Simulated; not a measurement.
Entries from a set of simulations; values are calculated unless marked as measured.

## Simulated STM of Cr monolayer on Mo(100), started ferromagnetic

The cell holds 12 atoms: 10 Mo and 2 Cr. Cell: a = 4.455 Å, b = 4.455 Å, c = 24.783 Å, α = 90.0°, β = 90.0°, γ = 90.0°. Vacuum lies along c.

- method: plane-wave DFT, PBE, built-in PAW; Tersoff-Hamann images (and 3 further levels or steps)
- program: unnamed code
- settings of one run: cutoff 420 eV, 14×14×1 k-mesh, Fermi-Dirac occupations, smearing width 0.05 eV, collinear spin, surface Cr monolayer on Mo(100), started ferromagnetic, biases (-0.05, -0.4, -1.2, 0.05, 0.4, 1.2) V, heights (3, 4.5) Å, PAW set soft 2, starting moments 0 0 0 0 0 0 0 0 0 0 3 3 μB
- cost: 6 runs, 13 min in all on 4 threads of Intel Xeon 6975P-C (Granite Rapids), shared host (the runs of this entry)
- notes: The run is spin-polarised, with a total moment of 3.80 μB a cell (absolute 8.26). The program’s warnings: xc potential rough in thin density. Windows of 0.1 eV or less hold few states of the mesh, so their images are sensitive to sampling. The in-plane cell was held at the value typed in, not relaxed. Spin-orbit coupling is left out, which matters for the bands of elements this heavy.
- work function: 3.93 eV
- filled states, sample bias -0.05 V, setpoint the mean density at 3 Å: corrugation 0.19 Å, highest over Cr
- filled states, sample bias -0.05 V, setpoint the mean density at 4.5 Å: corrugation 0.051 Å, highest over Cr
- filled states, sample bias -0.4 V, setpoint the mean density at 3 Å: corrugation 0.17 Å, highest over Cr
- filled states, sample bias -0.4 V, setpoint the mean density at 4.5 Å: corrugation 0.039 Å, highest over Cr
- filled states, sample bias -1.2 V, setpoint the mean density at 3 Å: corrugation 0.083 Å, highest over Cr
- filled states, sample bias -1.2 V, setpoint the mean density at 4.5 Å: corrugation 0.016 Å, highest over Cr
- empty states, sample bias +0.05 V, setpoint the mean density at 3 Å: corrugation 0.22 Å, highest over Cr
- empty states, sample bias +0.05 V, setpoint the mean density at 4.5 Å: corrugation 0.063 Å, highest over Cr
- empty states, sample bias +0.4 V, setpoint the mean density at 3 Å: corrugation 0.23 Å, highest over Cr
- empty states, sample bias +0.4 V, setpoint the mean density at 4.5 Å: corrugation 0.078 Å, highest over Cr
- empty states, sample bias +1.2 V, setpoint the mean density at 3 Å: corrugation 0.19 Å, highest over Cr
- empty states, sample bias +1.2 V, setpoint the mean density at 4.5 Å: corrugation 0.040 Å, highest over Cr

The bright spots lie over Cr in the filled states and over Cr in the empty states, with corrugations from 0.016 to 0.23 Å. Between 3 and 5 Å the density falls as exp(−2κz) with κ from 0.95 to 1.11 Å⁻¹, so the current drops by a factor of 6.7 to 9.3 per ångström.

[Hosts, paths, dates, database ids (printed as entryN), source tags and the programs' standing remarks are cut or masked in the printed files.]
